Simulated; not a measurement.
## Metal on semiconductor: Si/CoSi2

Wanted: barrier heights, local density of states and T(E) for Si/CoSi2. The semiconductor is Si diamond(111), undoped, with its far face capped by hydrogen, and the metal is CoSi2 fluorite(111), in direct contact. After relaxation the nearest pair at the metal is Si–Si at 2.38 Å, along the normal. The common net has a side of 3.868 Å, which strains the semiconductor by +0.0 % and the metal by +2.1 %, against typed lattice constants near PBE's. The first steps treat the bulk crystals alone.

Method: PBE DFT, plane waves, PAW files, in the first sound run; inputs show where later runs differ.

### 1. Starting point

The structure is cubic, space group Fd-3m (No. 227). Conventional cell: a = 5.470 Å, b = 5.470 Å, c = 5.470 Å, α = 90.00°, β = 90.00°, γ = 90.00°. Nearest to Si lie 4 Si at 2.37 Å.

Structure file:

```cif
data_structure
_symmetry_space_group_name_H-M 'Fd-3m:1'
_symmetry_Int_Tables_number 227
_cell_length_a 5.4701
_cell_length_b 5.4701
_cell_length_c 5.4701
_cell_angle_alpha 90.000
_cell_angle_beta 90.000
_cell_angle_gamma 90.000
_cell_volume 163.67
loop_
_atom_site_label
_atom_site_type_symbol
_atom_site_symmetry_multiplicity
_atom_site_Wyckoff_symbol
_atom_site_fract_x
_atom_site_fract_y
_atom_site_fract_z
_atom_site_occupancy
Si1 Si 8 b 0.50000 0.00000 0.00000 1
```

### 2. Layer spacing of the electrode, 6 atoms, electrode Si diamond(111)

The electrode is held to the junction's net and relaxed along the normal; its spacing is used for the ideal lead layers.

Contents of input.yaml:

```yaml
crystal:
  lattice:
    - [3.868, 0.0, 0.0]
    - [-1.934, 3.3497862618, 0.0]
    - [0.0, 0.0, 9.474102032]
  atoms:
    - { symbol: Si, position: [0.0, 0.0, 0.0] }
    - { symbol: Si, position: [0.0, 0.0, 0.25] }
    - { symbol: Si, position: [0.3333333333, 0.6666666667, 0.3333333333] }
    - { symbol: Si, position: [0.3333333333, 0.6666666667, 0.5833333333] }
    - { symbol: Si, position: [0.6666666667, 0.3333333333, 0.6666666667] }
    - { symbol: Si, position: [0.6666666667, 0.3333333333, 0.9166666667] }
kpoints:
  mp_grid: { grid: [12, 12, 3] }
scf:
  occupations: { method: fermi_dirac, width: 0.1 }
  max_iter: 150
hamiltonian:
  xc: pbe
relax:
  f_tol: 0.01
  max_steps: 40
  cell: { fix: [a, b, angles] }
```

On the command line:

```
$ dft run input.yaml --threads 8 --pin off --max-ram 24576MiB --backend cpu --events-out ev --progress --plain --runs-dir out
```

Numbers of over 12 decimals in the logs are rounded to 6 here.

Output:

```text
Engine: dft, aarch64-unknown-linux-gnu
Pseudopotentials: kind: paw
Pseudopotential: Si, paw, valence charge 4, recommended cutoff 420 eV (normal), Si.paw
Functional definition: PBE
  parameter kappa = 0.804
  parameter beta = 0.066725
  exchange = pbe_x(kappa = kappa, mu = beta*pi^2/3)
  correlation = pbe_c(beta = beta)
Crystal: 6 atoms, lattice volume = 122.756 Å³
Basis set: ecut = 420 eV, 2431 PW (Γ), exchange–correlation on 54×54×128 points (8 copies of the dense FFT grid, shifted against one another)
Bands: 18, of which v1, the nominal top of the filled ones, is band 12 counted from 1 (11 counted from 0)
Symmetry: 36 space group operations
Space group: R-3m (ITA 166), of the structure as read, at distance tolerance 5.0e-5 Å
k-points: 50 of 432
Non-local potential: Si, projectors of the file, l = 0: 2, l = 1: 2, l = 2: 2
PAW form: soft (Blöchl's): semilocal exchange-correlation on the pseudo side does not see the compensation charge
PAW one-centre angular grid: Si, 110 points (default); XC on 64 Gauss nodes
Initial density: superposition of atomic densities (neutral atoms: chi_scale 0, normalization atom), corrected by the library's trained network
Initial wavefunctions: pseudopotential atomic-orbital guess
Functional: x = pbe(κ = 0.804, μ = 0.219515), c = pbe(β = 0.066725)
SCF iter   1: F=—  HF=-3814.860064 eV  |F-HF|=—  |Δ(HF+E_count)|=         —  Δρ=1.29e-3  dr2=1.36e-3  ethr=1.77e-3  ⟨swp⟩=6.6  Hψ=5602  notcnv=0
preconditioner: auto → Resta (q_TF=auto, 2.079 Å⁻¹)  ε∞=5.4  [insulator: Δε(μ)=0.737 eV  Ē_g=7.830 eV  σ=0.100 eV  W_gap=0.95  n_scr=24 (ndim 8)  ℏωp=16.4 eV  f_vac=0.000  D(μ)=0.04/eV (n_scr^D=0)  ε∞_Penn≈5.4]
SCF iter   2: F=—  HF=-3814.861012 eV  |F-HF|=—  |Δ(HF+E_count)|=   9.48e-4  Δρ=6.96e-4  dr2=4.14e-4  ethr=5.68e-6  ⟨swp⟩=2.3  Hψ=1814  notcnv=0
SCF iter   3: F=—  HF=-3814.861168 eV  |F-HF|=—  |Δ(HF+E_count)|=   1.56e-4  Δρ=8.37e-5  dr2=1.12e-5  ethr=1.73e-6  ⟨swp⟩=2.0  Hψ=1500  notcnv=0
SCF iter   4: F=—  HF=-3814.861179 eV  |F-HF|=—  |Δ(HF+E_count)|=   1.05e-5  Δρ=2.15e-5  dr2=9.43e-7  ethr=4.66e-8  ⟨swp⟩=2.0  Hψ=1500  notcnv=0
iter 5 did not close the SCF: its close was put off for the readings that it lacked (scf_convergence_deferred on its scf_iter line)
SCF iter   5: F=-3814.861179 eV  HF=-3814.861179 eV  |F-HF|=2.62e-8  |Δ(HF+E_count)|=   9.27e-7  Δρ=4.84e-6  dr2=1.59e-8  ethr=3.93e-9  ⟨swp⟩=2.0  Hψ=1496  notcnv=0
SCF iter   6: F=-3814.861179 eV  HF=-3814.861179 eV  |F-HF|=8.64e-11  |Δ(HF+E_count)|=   3.07e-8  Δρ=1.61e-6  dr2=2.12e-9  ethr=6.62e-11  ⟨swp⟩=2.1  Hψ=3021  notcnv=0
SCF 1 converged in 6 iterations: F = -3814.861179 eV  dr2 = 2.12e-9
  greatest PAW one-centre occupation: 0.633 electrons in one spin orbital (limit 2), on the Si atom at site 5 (counted from 0), in its partial waves of l = 0
relax step   1: F+E_penalty+E_count = -3814.86117947 eV  Δ(F+E_penalty+E_count) = +0.000e0 eV  max|allowed force component| = 7.205e-4 eV/Å  Δτ_max = 0.0000 Å  P = +0.003 GPa  Ω = 122.756 Å³  fix = [a, b, alpha, beta, gamma]  reactions: a +0.005, b +0.005 GPa  (6 SCF iters, dr2 threshold 1.00e-7 eV, accepted)
Initial density: handed on by an earlier stage of this run
Initial wavefunctions: pseudopotential atomic-orbital guess (no wavefunctions were taken with the density)
iter 1 solved again at ethr=5.58e-8 eV; its pass at ethr=3.10e-3 eV (dr2=1.34e-5 eV) is discarded
SCF iter   1: F=—  HF=-3814.861178 eV  |F-HF|=—  |Δ(HF+E_count)|=         —  Δρ=1.44e-6  dr2=1.24e-9  ethr=5.58e-8  ⟨swp⟩=3.2  Hψ=8277  notcnv=0
eigensolver tolerance schedule: the retry pair's looser diagonalisation over-reported the residual by 10795.03 of it (diagonalisation noise at 0.24 of the residual, at the tolerance the schedule requests for it); recorded, not acted on — ethr = c·dr2/N_el stays at c = 1.0e-1
preconditioner: auto → Resta (q_TF=auto, 2.079 Å⁻¹)  ε∞=5.4  [insulator: Δε(μ)=0.739 eV  Ē_g=7.831 eV  σ=0.100 eV  W_gap=0.95  n_scr=24 (ndim 8)  ℏωp=16.4 eV  f_vac=0.000  D(μ)=0.04/eV (n_scr^D=0)  ε∞_Penn≈5.4]
SCF iter   2: F=—  HF=-3814.861179 eV  |F-HF|=—  |Δ(HF+E_count)|=   1.73e-6  Δρ=1.12e-6  dr2=1.09e-9  ethr=5.17e-12  ⟨swp⟩=3.2  Hψ=2074  notcnv=0
SCF iter   3: F=—  HF=-3814.861179 eV  |F-HF|=—  |Δ(HF+E_count)|=  1.06e-10  Δρ=4.08e-7  dr2=1.47e-10  ethr=4.54e-12  ⟨swp⟩=2.0  Hψ=1247  notcnv=0
SCF iter   4: F=-3814.861179 eV  HF=-3814.861179 eV  |F-HF|=1.36e-12  |Δ(HF+E_count)|=  3.59e-11  Δρ=1.71e-8  dr2=1.73e-13  ethr=1.00e-12  ⟨swp⟩=4.0  Hψ=2907  notcnv=0
SCF 2 converged in 4 iterations: F = -3814.861179 eV  dr2 = 1.73e-13
relax step   2: F+E_penalty+E_count = -3814.86117947 eV  Δ(F+E_penalty+E_count) = -2.924e-10 eV  max|allowed force component| = 7.204e-4 eV/Å  Δτ_max = 0.0000 Å  P = +0.003 GPa  Ω = 122.756 Å³  fix = [a, b, alpha, beta, gamma]  reactions: a +0.005, b +0.005 GPa  stress off target by 1.20e-3 GPa on what of the cell is left free  SCF on the basis re-selected at this cell (its energy is not comparable with the rows above)  (4 SCF iters)
basis re-selected at this cell: Δ(F+E_penalty+E_count) = -2.924e-10 eV, ΔP = +0.000 GPa vs the last step (what re-selecting the basis moved, of the pressure what is left beyond the Pulay correction that the steps carried, after the strain that the cell walked since its last selection, with what the two solves' SCF thresholds leave and, on support functions, any second-order correction that the steps lacked; it is no  [...]
SCF converged after 4 iterations
Free energy (F): -3814.861179 eV
Harris-Foulkes:  -3814.861179 eV  (|F-HF|=1.36e-12)
Internal energy: -3814.858964 eV  (E = F + TS)
E sigma→0 (E₀):  -3814.860071 eV
Entropy (-TS):   -0.002216 eV (-0.369 meV/atom)
Fermi energy:    6.322458 eV
--- Per-component energies (eV) ---
  E_band       = 24.043848
  E_kinetic    = 240.400167
  E_local      = -168.417913  (includes V_loc(G=0)·N_el)
  E_nonlocal   = 155.251767
  E_hartree    = 45.515315
  E_xc         = -330.364243
  E_vxc        = -279.456073  (∫ρ·V_xc dr)
  E_paw        = -3076.584018  (= ΣΔE_a)
  E_vpaw       = -14.764767  (= ΣTr[D̂ρ^β])
  E_aug_tail   = 0.000038  (compensation charges beyond the density's cutoff)
  E_ewald      = -680.660077
  E_smearing   = -0.002216  (= −TS)
  E_closure    = 0.000000  (closes the sum)
  Σ components = -3814.861179   (vs F -3814.861179, Δ=0.00e0)
--- Forces (eV/Å), atoms counted from 1 ---
  atom   1  Si    -0.00000000     0.00000000    -0.00072036
  atom   2  Si     0.00000000    -0.00000000     0.00072036
  atom   3  Si     0.00000000     0.00000000    -0.00072036
  atom   4  Si     0.00000000    -0.00000000     0.00072036
  atom   5  Si    -0.00000000     0.00000000    -0.00072036
  atom   6  Si    -0.00000000    -0.00000000     0.00072036
  max |Σ_I F_I| component: 3.70e-17 eV/Å
--- Stress (GPa, compression-positive) ---
        0.004993      -0.000000       0.000000
        0.000000       0.004993       0.000000
        0.000000      -0.000000      -0.001198
  P = ⅓ Tr σ = 0.0029 GPa (0.029 kbar)
--- Relaxed structure (1 steps of the walk, 1 accepted, 1 SCFs on fresh bases) ---
  F+E_penalty+E_count = -3814.86117947 eV   max|allowed force component| = 7.204e-4 eV/Å   (the final SCF, on the basis selected at the relaxed cell)
  cell:  # Å, volume = 122.7557 Å³
    - [3.868000, 0.0, 0.0]
    - [-1.934000, 3.349786, 0.0]
    - [0.0, 0.0, 9.474102032]
  atoms:
    - { symbol: Si, position: [0.0, 0.0, 0.0] }
    - { symbol: Si, position: [0.0, 0.0, 0.250000] }
    - { symbol: Si, position: [0.333333, 0.666667, 0.333333] }
    - { symbol: Si, position: [0.333333, 0.666667, 0.583333] }
    - { symbol: Si, position: [0.666667, 0.333333, 0.666667] }
    - { symbol: Si, position: [0.666667, 0.333333, 0.916667] }
```

The job ended after 1.6 s (8 threads of Arm Neoverse V2, shared host; peak memory 0.51 GiB).

Little changed from the start: no atom moved by 0.005 Å and no cell edge by 0.1 %.

Numbers from this step:

```
free energy  : -3814.8612 eV
Fermi energy : 6.322 eV
pressure     : 0.002930 GPa
```

### 3. The strained electrode, 9 atoms, electrode CoSi2 fluorite(111)

System of this step: CoSi2. Symmetry: R-3m, No. 166, trigonal system. Conventional cell: a = 3.868 Å, b = 3.868 Å, c = 9.150 Å, α = 90.00°, β = 90.00°, γ = 120.00°. Si has 4 Co at 2.29 to 2.36 Å nearest. Co has 8 Si at 2.29 to 2.36 Å nearest. Farther neighbours are not listed.

The electrode is held to the junction's net and relaxed along the normal; its spacing is used for the ideal lead layers.

input.yaml, the sections that differ from step 2:

```yaml
crystal:
  lattice:
    - [3.868, 0.0, 0.0]
    - [-1.934, 3.3497862618, 0.0]
    - [0.0, 0.0, 9.150208531]
  atoms:
    - { symbol: Si, position: [0.0, 0.0, 0.0] }
    - { symbol: Co, position: [0.3333333333, 0.6666666667, 0.0833333333] }
    - { symbol: Si, position: [0.6666666667, 0.3333333333, 0.1666666667] }
    - { symbol: Si, position: [0.3333333333, 0.6666666667, 0.3333333333] }
    - { symbol: Co, position: [0.6666666667, 0.3333333333, 0.4166666667] }
    - { symbol: Si, position: [0.0, 0.0, 0.5] }
    - { symbol: Si, position: [0.6666666667, 0.3333333333, 0.6666666667] }
    - { symbol: Co, position: [0.0, 0.0, 0.75] }
    - { symbol: Si, position: [0.3333333333, 0.6666666667, 0.8333333333] }
# kpoints, scf, hamiltonian, relax: as in step 2
```

Output:

```text
[...]
Crystal: 9 atoms, lattice volume = 118.559 Å³
Basis set: ecut = 420 eV, 2311 PW (Γ), exchange–correlation on 54×54×128 points (8 copies of the dense FFT grid, shifted against one another)
Bands: 47, of which v1, the nominal top of the filled ones, is band 38 counted from 1 (37 counted from 0)
Symmetry: 36 space group operations
[...]
k-points: 50 of 432
[...]
SCF iter   1: F=—  HF=-19197.470447 eV  |F-HF|=—  |Δ(HF+E_count)|=         —  Δρ=3.87e-3  dr2=1.89e-2  ethr=1.77e-3  ⟨swp⟩=7.5  Hψ=9926  notcnv=0  defer=10
[...]
SCF iter   8: F=-19197.470920 eV  HF=-19197.470920 eV  |F-HF|=8.91e-9  |Δ(HF+E_count)|=   1.78e-7  Δρ=5.11e-6  dr2=1.72e-8  ethr=1.33e-10  ⟨swp⟩=4.5  Hψ=7793  notcnv=0
SCF 1 converged in 8 iterations: F = -19197.470920 eV  dr2 = 1.72e-8
[...]
relax step   1: F+E_penalty+E_count = -19197.47092034 eV  Δ(F+E_penalty+E_count) = +0.000e0 eV  max|allowed force component| = 3.443e-1 eV/Å  Δτ_max = 0.0000 Å  P = -4.131 GPa  Ω = 118.559 Å³  fix = [a, b, alpha, beta, gamma]  reactions: a -7.587, b -7.587 GPa  (8 SCF iters, dr2 threshold 1.00e-7 eV, accepted)
Crystal: 9 atoms, lattice volume = 118.623 Å³
[...]
SCF iter   6: F=-19197.490106 eV  HF=-19197.490106 eV  |F-HF|=1.02e-9  |Δ(HF+E_count)|=   1.88e-9  Δρ=1.77e-6  dr2=4.23e-9  ethr=4.30e-11  ⟨swp⟩=1.5  Hψ=7015  notcnv=0
SCF 2 converged in 6 iterations: F = -19197.490106 eV  dr2 = 4.23e-9
relax step   2: F+E_penalty+E_count = -19197.49010634 eV  Δ(F+E_penalty+E_count) = -1.919e-2 eV  max|allowed force component| = 2.098e-1 eV/Å  Δτ_max = 0.0110 Å  P = -4.322 GPa  Ω = 118.623 Å³  energy of the carried Pulay correction = -2.713e-5 eV  fix = [a, b, alpha, beta, gamma]  reactions: a -7.272, b -7.272 GPa  (6 SCF iters, dr2 threshold 9.00e-7 eV, accepted)
Crystal: 9 atoms, lattice volume = 118.564 Å³
[...]
SCF iter   6: F=-19197.501669 eV  HF=-19197.501669 eV  |F-HF|=5.31e-10  |Δ(HF+E_count)|=   3.43e-9  Δρ=2.41e-6  dr2=6.82e-9  ethr=6.41e-11  ⟨swp⟩=1.9  Hψ=7000  notcnv=0
SCF 3 converged in 6 iterations: F = -19197.501669 eV  dr2 = 6.82e-9
relax step   3: F+E_penalty+E_count = -19197.50166873 eV  Δ(F+E_penalty+E_count) = -1.156e-2 eV  max|allowed force component| = 4.017e-3 eV/Å  Δτ_max = 0.0186 Å  P = -4.326 GPa  Ω = 118.564 Å³  energy of the carried Pulay correction = -2.147e-6 eV  fix = [a, b, alpha, beta, gamma]  reactions: a -6.617, b -6.617 GPa  (6 SCF iters, dr2 threshold 9.00e-7 eV, accepted)
[...]
relax step   4: F+E_penalty+E_count = -19197.50170314 eV  Δ(F+E_penalty+E_count) = -3.441e-5 eV  max|allowed force component| = 3.722e-4 eV/Å  Δτ_max = 0.0002 Å  P = -4.420 GPa  Ω = 118.633 Å³  energy of the carried Pulay correction = -3.124e-5 eV  fix = [a, b, alpha, beta, gamma]  reactions: a -6.654, b -6.654 GPa  (6 SCF iters, dr2 threshold 1.66e-7 eV, accepted)
[...]
relax step   5: F+E_penalty+E_count = -19197.50173778 eV  Δ(F+E_penalty+E_count) = -3.464e-5 eV  max|allowed force component| = 3.708e-4 eV/Å  Δτ_max = 0.0000 Å  P = -4.420 GPa  Ω = 118.633 Å³  fix = [a, b, alpha, beta, gamma]  reactions: a -6.655, b -6.655 GPa  stress off target by 5.12e-2 GPa on what of the cell is left free  SCF on the basis re-selected at this cell (its energy is not comparable with the rows above)  (8 SCF iters)
[...]
relax step   6: F+E_penalty+E_count = -19197.50173221 eV  Δ(F+E_penalty+E_count) = +5.576e-6 eV  max|allowed force component| = 1.300e-4 eV/Å  Δτ_max = 0.0001 Å  P = -4.446 GPa  Ω = 118.652 Å³  energy of the carried Pulay correction = -8.368e-6 eV  fix = [a, b, alpha, beta, gamma]  reactions: a -6.668, b -6.668 GPa  (6 SCF iters, dr2 threshold 6.55e-9 eV, accepted)
[...]
SCF iter   8: F=-19197.501742 eV  HF=-19197.501742 eV  |F-HF|=3.64e-12  |Δ(HF+E_count)|=  3.64e-12  Δρ=5.63e-9  dr2=1.54e-14  ethr=1.00e-12  ⟨swp⟩=1.0  Hψ=4900  notcnv=0
SCF 7 converged in 8 iterations: F = -19197.501742 eV  dr2 = 1.54e-14
relax step   7: F+E_penalty+E_count = -19197.50174206 eV  Δ(F+E_penalty+E_count) = -9.850e-6 eV  max|allowed force component| = 1.304e-4 eV/Å  Δτ_max = 0.0000 Å  P = -4.446 GPa  Ω = 118.652 Å³  fix = [a, b, alpha, beta, gamma]  reactions: a -6.668, b -6.668 GPa  stress off target by 2.48e-3 GPa on what of the cell is left free  SCF on the basis re-selected at this cell (its energy is not comparable with the rows above)  (8 SCF iters)
[...]
SCF converged after 8 iterations
Free energy (F): -19197.501742 eV
[...]
Internal energy: -19197.399586 eV  (E = F + TS)
E sigma→0 (E₀):  -19197.450664 eV
Entropy (-TS):   -0.102156 eV (-11.351 meV/atom)
Fermi energy:    12.410758 eV
[...]
--- Forces (eV/Å), atoms counted from 1 ---
  atom   1  Si     0.00000000    -0.00000000     0.00013041
  atom   2  Co     0.00000000    -0.00000000     0.00000000
  atom   3  Si    -0.00000000     0.00000000    -0.00013041
  atom   4  Si    -0.00000000    -0.00000000     0.00013041
  atom   5  Co    -0.00000000     0.00000000    -0.00000000
  atom   6  Si    -0.00000000     0.00000000    -0.00013041
  atom   7  Si     0.00000000    -0.00000000     0.00013041
  atom   8  Co     0.00000000    -0.00000000     0.00000000
  atom   9  Si     0.00000000     0.00000000    -0.00013041
  max |Σ_I F_I| component: 1.23e-17 eV/Å
--- Stress (GPa, compression-positive) ---
       -6.668029       0.000000       0.000000
        0.000000      -6.668029      -0.000000
       -0.000000      -0.000000      -0.002481
  P = ⅓ Tr σ = -4.4462 GPa (-44.462 kbar)
--- Relaxed structure (5 steps of the walk, 5 accepted, 2 SCFs on fresh bases) ---
[...]
cell:  # Å, volume = 118.6521 Å³
    - [3.868000, 0, 0]
    - [-1.934000, 3.349786, 0]
    - [0, 0, 9.157397]
  atoms:
    - { symbol: Si, position: [5.61565179779425e-19, 0, 0.00320728] }
    - { symbol: Co, position: [0.333333, 0.666667, 0.083333] }
    - { symbol: Si, position: [0.666667, 0.333333, 0.163459] }
    - { symbol: Si, position: [0.333333, 0.666667, 0.336541] }
    - { symbol: Co, position: [0.666667, 0.333333, 0.416667] }
    - { symbol: Si, position: [-5.615651797794254e-19, 0, 0.496793] }
    - { symbol: Si, position: [0.666667, 0.333333, 0.669874] }
    - { symbol: Co, position: [0, 0, 0.750000] }
    - { symbol: Si, position: [0.333333, 0.666667, 0.830126] }
```

Wall time 14 s (8 threads); peak memory 0.72 GiB; 1.8 min of CPU time.

This run has no spin polarisation, although Co can carry a moment.

Step by step:

| step | energy less that of the first step (eV) | largest force component (eV/Å) | pressure (GPa) | volume (Å³) |
| --- | --- | --- | --- | --- |
| 1 | 0.0000 | 0.3443 | -4.13 | 118.56 |
| 2 | -0.0192 | 0.2098 | -4.32 | 118.62 |
| 3 | -0.0307 | 0.0040 | -4.33 | 118.56 |
| 4 | -0.0308 | 0.0004 | -4.42 | 118.63 |
| 5* | -0.0308 | 0.0004 | -4.42 | 118.63 |
| 6 | -0.0308 | 0.0001 | -4.45 | 118.65 |
| 7* | -0.0308 | 0.0001 | -4.45 | 118.65 |

Relaxation steps marked * repeat the geometry before them on a plane-wave basis chosen anew for their cell, so energy and pressure can jump there.

Forces are held to the 36 operations that the run works with; a distortion that breaks them can't arise in this run.

```
conventional cell, symmetrised  before  after  change
                         a (Å)   3.868  3.868  -0.0 %
                         b (Å)   3.868  3.868  -0.0 %
                         c (Å)   9.150  9.157  +0.1 %
              volume (Å³/atom)   13.17  13.18  +0.1 %
```

The atoms that moved most (Å, as changes of fractional coordinates times the final cell):

| atom | dx | dy | dz | length |
| --- | --- | --- | --- | --- |
| Si6 | 0.000 | 0.000 | -0.029 | 0.029 |
| Si9 | 0.000 | 0.000 | -0.029 | 0.029 |
| Si3 | 0.000 | 0.000 | -0.029 | 0.029 |
| Si7 | 0.000 | 0.000 | 0.029 | 0.029 |
| Si1 | 0.000 | 0.000 | 0.029 | 0.029 |
| Si4 | 0.000 | 0.000 | 0.029 | 0.029 |

This step gave:

```yaml
free_energy: -19197.5017 eV
fermi_energy: 12.41 eV
pressure: -4.446 GPa
```

The relaxation ends with a largest force component of 1.3e-4 eV/Å.

(Continued in part 2 of 5.)

[Logs are printed without paths, hosts, clocks, repeated set-up lines and the standing remarks that a program may print on its own settings, such as how far it seeks lower states.]

[Hosts, paths, dates, database ids (printed as entryN), source tags and the programs' standing remarks are cut or masked in the printed files.]
